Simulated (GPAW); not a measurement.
# Ga2STe monolayer: simulated STM images

Aim: Tersoff-Hamann images of Ga2STe monolayer at several biases.

Method: GPAW, PAW setups; layer in a repeated cell with vacuum, relaxation of atoms and in-plane cell, in the first sound run; inputs show where later runs differ, in GPAW 26.7.0.

## Step 1: The starting structure

The cell holds 4 atoms: 1 Te, 2 Ga and 1 S. Cell: a = 3.845 Å, b = 3.845 Å, c = 20.451 Å, α = 90.0°, β = 90.0°, γ = 120.0°. Vacuum lies along c.

## Step 2: Relaxation

Forces are removed first; all later runs use this geometry.

run.py

```python
import json
import numpy as np
from ase import Atoms
from ase.filters import FrechetCellFilter
from ase.optimize import BFGS
from gpaw import GPAW, PW

slab = Atoms(
    ['Te', 'Ga', 'Ga', 'S'],
    positions=[
        [-0.00000, 2.22014, 8.00000],
        [0.00000, 0.00000, 9.40992],
        [0.00000, 0.00000, 11.84992],
        [-0.00000, 2.22014, 12.45072]],
    cell=[[3.8454, 0.0, 0.0], [-1.9227, 3.33021, 0.0], [0.0, 0.0, 20.4507]],
    pbc=[True, True, True])

slab.calc = GPAW(mode=PW(600), xc='PBE', kpts={'size': (9, 9, 1), 'gamma': True},
                 occupations={'name': 'fermi-dirac', 'width': 0.05}, nbands='200%',
                 convergence={'density': 1e-05}, maxiter=200,
                 symmetry={'tolerance': 1e-3}, txt='slab.txt')
result = {}
# The in-plane cell is free; stress needs a cell that repeats along all three vectors
path = []
opt = BFGS(FrechetCellFilter(slab, mask=[1, 1, 0, 0, 0, 1]), maxstep=0.2)
opt.attach(lambda: path.append((slab.get_potential_energy(), slab.positions.tolist(), slab.get_forces().tolist())))
result['relaxed'] = bool(opt.run(fmax=0.02, steps=45))
result['path'] = path
result['cell'] = slab.cell.tolist()
print('in-plane lattice', slab.cell.cellpar().round(4)[[0, 1, 5]])
energy = slab.get_potential_energy()
fermi = slab.calc.get_fermi_level()
v = slab.calc.get_electrostatic_potential().mean((0, 1)) - fermi
n = slab.calc.get_pseudo_density().mean((0, 1))
L = slab.cell[2, 2]
z = np.arange(len(v)) * L / len(v)
low, high = slab.positions[:, 2].min(), slab.positions[:, 2].max()
below, above = np.interp([low - 5.8, high + 5.8], z, v)
slopes = [np.interp(x, z, np.gradient(v, z)) for x in (low - 5.8, high + 5.8)]
eps = np.array([[slab.calc.get_eigenvalues(k, s) for k in range(len(slab.calc.get_ibz_k_points()))]
                for s in range(slab.calc.get_number_of_spins())]) - fermi
top, bottom = eps[eps < 0].max(), eps[eps > 0].min()
dipole = slab.get_dipole_moment()[2]
print(f'energy {energy:.4f} eV, Fermi level {fermi:.4f} eV, dipole {dipole:.5f} e A')
print(f'potential 5.8 A off the faces, from the Fermi level: lower {below:.4f} eV, upper {above:.4f} eV')
print(f'slope of the potential there: lower {slopes[0]:.5f}, upper {slopes[1]:.5f} eV/A')
print(f'nearest levels on the mesh: {top:.4f} and {bottom:.4f} eV')
print('magnetic moment', round(slab.get_magnetic_moment(), 3))
result.update(energy=energy, fermi=fermi, dipole=dipole, below=below, above=above, slopes=slopes, edges=[top, bottom],
              z=z.tolist(), v=v.tolist(), n=n.tolist(), positions=slab.positions.tolist(),
              forces=slab.get_forces(apply_constraint=False).tolist(), moments=slab.get_magnetic_moments().tolist())
json.dump(result, open('result.json', 'w'))
```

Command:

```sh
> OMP_NUM_THREADS=1 OPENBLAS_NUM_THREADS=1 python run.py
```

What it wrote:

```text
Step          Energy          fmax
BFGS:    0      -14.442941        1.915360
BFGS:    1      -14.560099        1.697413
BFGS:    2      -14.836223        0.883016
BFGS:    3      -14.852684        0.590770
BFGS:    4      -14.871499        0.303238
BFGS:    5      -14.877030        0.344986
BFGS:    6      -14.881985        0.317505
BFGS:    7      -14.887488        0.223408
BFGS:    8      -14.891420        0.134869
BFGS:    9      -14.893207        0.129425
BFGS:   10      -14.894323        0.109034
BFGS:   11      -14.895631        0.122683
BFGS:   12      -14.896970        0.113710
BFGS:   13      -14.897612        0.049008
BFGS:   14      -14.897727        0.007777
in-plane lattice [  3.8997   3.8997 120.    ]
energy -14.8977 eV, Fermi level -1.0721 eV, dipole -0.07135 e A
potential 5.8 A off the faces, from the Fermi level: lower 4.6498 eV, upper 4.8415 eV
slope of the potential there: lower -0.04746, upper -0.04764 eV/A
nearest levels on the mesh: -0.4850 and 0.4496 eV
magnetic moment 0.0
```

It took 7.8 min on 1 thread of Arm Neoverse V2, shared host; peak memory 0.46 GiB.

This step gave:

* dipole along the normal: -0.07135 e·Å
* levels nearest the Fermi level on the mesh: -0.4850, 0.4496 eV from the Fermi level

The electrostatic potential energy of an electron (without an applied field's), less the Fermi level, planar mean by z:

```tsv
z (Å)	electrostatic potential energy of an electron (without an applied field's), less the Fermi level, planar mean (eV)
0.0	4.75
0.5	4.73
1.0	4.70
1.5	4.68
2.0	4.66
2.5	4.63
3.0	4.61
3.5	4.58
4.0	4.56
4.5	4.53
5.0	4.50
5.5	4.43
6.0	4.21
6.5	3.40
7.0	0.317
7.5	-9.20
8.0	-16.7
8.5	-8.14
9.0	-7.67
9.5	-7.12
10.0	-0.407
10.5	2.01
11.0	0.0619
11.5	-6.61
12.0	-9.32
12.5	-11.9
13.0	-8.22
13.5	1.54
14.0	4.28
14.5	4.86
15.0	4.97
15.5	4.98
16.0	4.96
16.5	4.94
17.0	4.91
17.5	4.89
18.0	4.87
18.5	4.84
19.0	4.82
19.5	4.80
20.0	4.77
```

The pseudo valence density, planar mean oscillates, so the rows of the table below give means over windows of 1.28 Å about each position, cut where the curve ends. Its maxima inside the range that stand out by 2 % of the span (Å: e/Å³): 7.3: 0.245, 8.5: 0.349, 9.9: 0.143, 11.2: 0.149, 12.4: 0.394. Its minima: 7.8: 0.109, 9.4: 0.0400, 10.6: 0.0907, 11.8: 0.0770.

The pseudo valence density, planar mean by z; means over each step:

```tsv
z (Å)	pseudo valence density, planar mean (e/Å³)
3.20	7.5e-6
4.48	2.6e-4
5.76	0.00966
7.04	0.151
8.32	0.241
9.60	0.111
10.88	0.113
12.16	0.255
13.44	0.180
14.72	0.00827
16.00	1.7e-4
17.28	4.3e-6
```

The relaxation lowered the energy of the cell by 0.455 eV (energies extrapolated to zero smearing; the optimiser's log prints free energies). The largest force left on a free atom is 0.0078 eV/Å.

## Step 3: Plane waves, PBE

With the geometry fixed, the planar mean of the potential gives the vacuum level on each side.

This step: GPAW, PAW setups; slab in vacuum (GPAW 26.7.0).

The cell differs from the one that the last finished run ended in (c 20.451 → 20.820 Å).

run.py

```python
import json
import numpy as np
from ase import Atoms
from ase.dft.stm import STM
from gpaw import GPAW, PW

slab = Atoms(
    ['Te', 'Ga', 'Ga', 'S'],
    positions=[
        [-0.00000, 2.25149, 8.00000],
        [0.00000, -0.00000, 9.37638],
        [0.00000, 0.00000, 11.85089],
        [-0.00000, 2.25149, 12.81958]],
    cell=[[3.8997, -0.0, 0.0], [-1.94985, 3.37723, 0.0], [0.0, 0.0, 20.8196]],
    pbc=[True, True, False])

slab.calc = GPAW(mode=PW(400), xc='PBE', kpts={'size': (9, 9, 1), 'gamma': True},
                 occupations={'name': 'fermi-dirac', 'width': 0.05}, nbands='200%',
                 convergence={'density': 1e-05}, maxiter=200,
                 poissonsolver={'dipolelayer': 'xy'},
                 symmetry={'tolerance': 1e-3}, txt='slab.txt')
result = {}
energy = slab.get_potential_energy()
fermi = slab.calc.get_fermi_level()
v = slab.calc.get_electrostatic_potential().mean((0, 1)) - fermi
n = slab.calc.get_pseudo_density().mean((0, 1))
L = slab.cell[2, 2]
z = np.arange(len(v)) * L / len(v)
low, high = slab.positions[:, 2].min(), slab.positions[:, 2].max()
below, above = np.interp([low - 5.8, high + 5.8], z, v)
slopes = [np.interp(x, z, np.gradient(v, z)) for x in (low - 5.8, high + 5.8)]
eps = np.array([[slab.calc.get_eigenvalues(k, s) for k in range(len(slab.calc.get_ibz_k_points()))]
                for s in range(slab.calc.get_number_of_spins())]) - fermi
top, bottom = eps[eps < 0].max(), eps[eps > 0].min()
dipole = slab.get_dipole_moment()[2]
print(f'energy {energy:.4f} eV, Fermi level {fermi:.4f} eV, dipole {dipole:.5f} e A')
print(f'potential 5.8 A off the faces, from the Fermi level: lower {below:.4f} eV, upper {above:.4f} eV')
print(f'slope of the potential there: lower {slopes[0]:.5f}, upper {slopes[1]:.5f} eV/A')
print(f'nearest levels on the mesh: {top:.4f} and {bottom:.4f} eV')
print('magnetic moment', round(slab.get_magnetic_moment(), 3))
result.update(energy=energy, fermi=fermi, dipole=dipole, below=below, above=above, slopes=slopes, edges=[top, bottom],
              z=z.tolist(), v=v.tolist(), n=n.tolist(), positions=slab.positions.tolist(),
              forces=slab.get_forces(apply_constraint=False).tolist(), moments=slab.get_magnetic_moments().tolist())

# Images need the states of the whole zone, up to time reversal
slab.calc = slab.calc.fixed_density(symmetry={'point_group': False}, txt='states.txt', nbands='260%',
                                    convergence={'bands': 'CBM+0.8'})
stm = STM(slab)
result['stm'] = []
for bias in [-0.5, 0.5]:
    height = high + 3.5
    current = stm.get_averaged_current(bias, height)
    x, y, h = stm.scan(bias, current)
    i, f = divmod(height / L * stm.ldos.shape[2], 1)
    I = abs((1 - f) * stm.ldos[:, :, int(i)] + f * stm.ldos[:, :, int(i) + 1])
    print(f'bias {bias} V: mean current at 3.5 A {current:.4e}, corrugation {np.ptp(h):.4f} A')
    result['stm'].append(dict(bias=bias, current=current, h=(h - high).tolist(), I=I.tolist()))
json.dump(result, open('result.json', 'w'))
```

What it wrote:

```text
energy -14.8746 eV, Fermi level -1.1445 eV, dipole -0.04767 e A
potential 5.8 A off the faces, from the Fermi level: lower 4.4330 eV, upper 5.0797 eV
slope of the potential there: lower 0.00009, upper -0.00010 eV/A
nearest levels on the mesh: -0.4902 and 0.4548 eV
magnetic moment 0.0
bias -0.5 V: mean current at 3.5 A 4.0460e-11, corrugation 20.5451 A
bias 0.5 V: mean current at 3.5 A 3.1224e-07, corrugation 0.2310 A
```

The job ended after 66 s (1 thread; peak memory 0.36 GiB).

This step gave:

```
dipole along the normal                    : -0.04767 e·Å
levels nearest the Fermi level on the mesh : -0.4902, 0.4548 eV from the Fermi level
upper work function                        : 5.080 eV
lower work function                        : 4.433 eV
corrugation 0.5                            : 0.2310 Å
upper ionisation energy                    : 5.570 eV
```

Table of electrostatic potential energy of an electron (without an applied field's), less the Fermi level, planar mean by z:

```tsv
z (Å)	electrostatic potential energy of an electron (without an applied field's), less the Fermi level, planar mean (eV)
0.0	4.76
0.5	4.43
1.0	4.43
1.5	4.43
2.0	4.43
2.5	4.43
3.0	4.43
3.5	4.43
4.0	4.43
4.5	4.43
5.0	4.42
5.5	4.38
6.0	4.23
6.5	3.60
7.0	1.14
7.5	-7.09
8.0	-16.9
8.5	-9.42
9.0	-7.12
9.5	-8.01
10.0	-1.31
10.5	1.92
11.0	0.698
11.5	-5.31
12.0	-9.51
12.5	-10.7
13.0	-10.4
13.5	0.591
14.0	4.08
14.5	4.86
15.0	5.03
15.5	5.07
16.0	5.08
16.5	5.08
17.0	5.08
17.5	5.08
18.0	5.08
18.5	5.08
19.0	5.08
19.5	5.08
20.0	5.08
20.5	5.02
```

The pseudo valence density, planar mean oscillates, so the rows of the table below give means over windows of 1.27 Å about each position, cut where the curve ends. Its maxima inside the range that stand out by 2 % of the span (Å: e/Å³): 7.4: 0.248, 8.7: 0.341, 10.0: 0.142, 11.3: 0.146, 12.5: 0.392. Its minima: 8.1: 0.121, 9.3: 0.0474, 10.6: 0.0906, 11.7: 0.0787.

The pseudo valence density, planar mean by z; means over each step:

```tsv
z (Å)	pseudo valence density, planar mean (e/Å³)
3.17	5.8e-6
4.45	1.9e-4
5.71	0.00674
6.98	0.132
8.26	0.236
9.53	0.127
10.79	0.112
12.06	0.226
13.33	0.221
14.61	0.0152
15.88	3.2e-4
17.15	7.7e-6
```

Tip height over the top atom over a1 and a2. Sample bias 0.5 V, constant current at the mean current 3.5 Å over the top atom.

Values in Å, 12 rows by 16 columns, each cell a mean:
```
3.57 3.56 3.54 3.52 3.50 3.48 3.46 3.44 3.44 3.46 3.49 3.51 3.53 3.55 3.57 3.57
3.55 3.54 3.52 3.49 3.46 3.43 3.41 3.41 3.42 3.45 3.48 3.50 3.53 3.54 3.55 3.55
3.53 3.51 3.48 3.44 3.41 3.38 3.37 3.38 3.41 3.44 3.48 3.51 3.53 3.53 3.54 3.53
3.51 3.49 3.45 3.41 3.38 3.36 3.36 3.38 3.42 3.45 3.49 3.51 3.52 3.53 3.53 3.52
3.48 3.45 3.42 3.39 3.37 3.37 3.38 3.40 3.44 3.47 3.50 3.51 3.51 3.52 3.51 3.50
3.46 3.44 3.42 3.40 3.40 3.40 3.42 3.44 3.46 3.49 3.50 3.50 3.50 3.50 3.50 3.49
3.48 3.47 3.45 3.44 3.45 3.46 3.47 3.48 3.49 3.50 3.50 3.50 3.50 3.50 3.50 3.49
3.50 3.50 3.49 3.48 3.49 3.50 3.50 3.50 3.50 3.50 3.51 3.51 3.50 3.50 3.50 3.50
3.52 3.53 3.52 3.52 3.52 3.52 3.52 3.51 3.50 3.50 3.51 3.50 3.50 3.51 3.52 3.52
3.54 3.55 3.55 3.54 3.53 3.53 3.52 3.51 3.50 3.50 3.50 3.50 3.51 3.52 3.53 3.53
3.57 3.57 3.56 3.54 3.53 3.53 3.51 3.50 3.50 3.50 3.50 3.51 3.52 3.53 3.54 3.55
3.58 3.57 3.56 3.54 3.53 3.51 3.50 3.48 3.47 3.48 3.50 3.51 3.52 3.54 3.55 3.57
```
Columns: a1 from 0 to 0.944; rows upwards: a2 from 0 to 0.944.

Local density of states summed over the bias window over a1 and a2. Sample bias 0.5 V, constant height 3.5 Å over the top atom.

Values in units of 1e-7 arbitrary, 12 rows by 16 columns, each cell a mean:
```
3.7 3.6 3.5 3.3 3.2 3.0 2.9 2.8 2.8 2.9 3.1 3.2 3.4 3.5 3.6 3.7
3.5 3.5 3.3 3.1 2.9 2.8 2.7 2.7 2.7 2.8 3.0 3.2 3.4 3.5 3.5 3.6
3.3 3.2 3.0 2.8 2.7 2.6 2.5 2.5 2.7 2.8 3.0 3.2 3.3 3.4 3.5 3.4
3.2 3.0 2.8 2.7 2.5 2.5 2.5 2.5 2.7 2.9 3.1 3.2 3.3 3.4 3.4 3.3
3.0 2.8 2.7 2.6 2.5 2.5 2.5 2.6 2.8 2.9 3.1 3.2 3.2 3.2 3.2 3.1
2.9 2.8 2.7 2.6 2.6 2.6 2.7 2.8 2.9 3.0 3.1 3.1 3.1 3.1 3.1 3.1
3.0 2.9 2.9 2.8 2.8 2.9 2.9 3.0 3.1 3.1 3.1 3.1 3.1 3.1 3.1 3.1
3.1 3.1 3.0 3.0 3.1 3.1 3.1 3.1 3.1 3.1 3.2 3.2 3.2 3.1 3.1 3.1
3.3 3.3 3.3 3.3 3.3 3.3 3.2 3.2 3.1 3.1 3.2 3.1 3.1 3.2 3.2 3.3
3.5 3.5 3.5 3.5 3.4 3.4 3.3 3.2 3.1 3.1 3.1 3.1 3.2 3.3 3.4 3.4
3.6 3.7 3.6 3.5 3.4 3.3 3.2 3.1 3.1 3.1 3.1 3.2 3.3 3.4 3.5 3.5
3.8 3.7 3.6 3.5 3.4 3.2 3.1 3.0 2.9 3.0 3.1 3.2 3.3 3.5 3.6 3.7
```
Columns: a1 from 0 to 0.944; rows upwards: a2 from 0 to 0.944.

The layer is gapped, so the Fermi level lies somewhere inside the gap, set by smearing and numerics, and these work functions are no property of the material; the band edges below the vacuum level are. The potential is flat to 1.0e-4 eV/Å where it is read, so the vacuum is wide enough. At -0.5 V the search found no usable constant-current contour near the set height, so the printed corrugation is no image; it is left out.

## Step 4: Summary of results

```
work function, upper and lower face (Fermi level placed in the gap by the smearing) : 5.080 and 4.433 eV
ionisation energy from the upper face (highest filled level on the mesh)            : 5.57 eV
electron affinity from the upper face (lowest empty Kohn-Sham level on the mesh)    : 4.62 eV
dipole along the normal                                                             : -0.0477 e Å
corrugation at 0.5 V                                                                : 0.231 Å
```

**Reading.** At 0.5 V the tip height varies by 0.23 Å over the cell. Negative sample bias images filled states, positive bias empty ones. The two faces differ by 0.65 eV, the step that the slab's dipole makes (e p/(ε0 A) gives 0.65 eV), so the dipole layer is needed. The levels nearest the Fermi level on the mesh lie 0.945 eV apart, so the slab is gapped there: the smearing puts the Fermi level inside the gap, and from either face the ionisation energy is the work function plus 0.49 eV. Both are Kohn-Sham levels on the mesh, and semilocal gaps are too small, so the affinity tends to come out too large and the ionisation energy too small. The images are of Tersoff-Hamann type: an s-wave tip, no tip-sample forces, heights closer than in a microscope. With elements this heavy, spin-orbit coupling can move band edges by tenths of an eV. The relaxation of atoms and cell ran in a fully periodic cell without the dipole layer, so the atoms of this polar layer felt a small spurious field. Biases count from a Fermi level whose place in the gap is arbitrary, so only their reach past the band edges has a meaning. The layer's cell and atoms come from the relaxation; spin-orbit coupling and temperature are left out.

[Logs are printed without paths, hosts, clocks, repeated set-up lines and the standing remarks that a program may print on its own settings, such as how far it seeks lower states.]

[Hosts, paths, dates, database ids (printed as entryN), source tags and the programs' standing remarks are cut or masked in the printed files.]
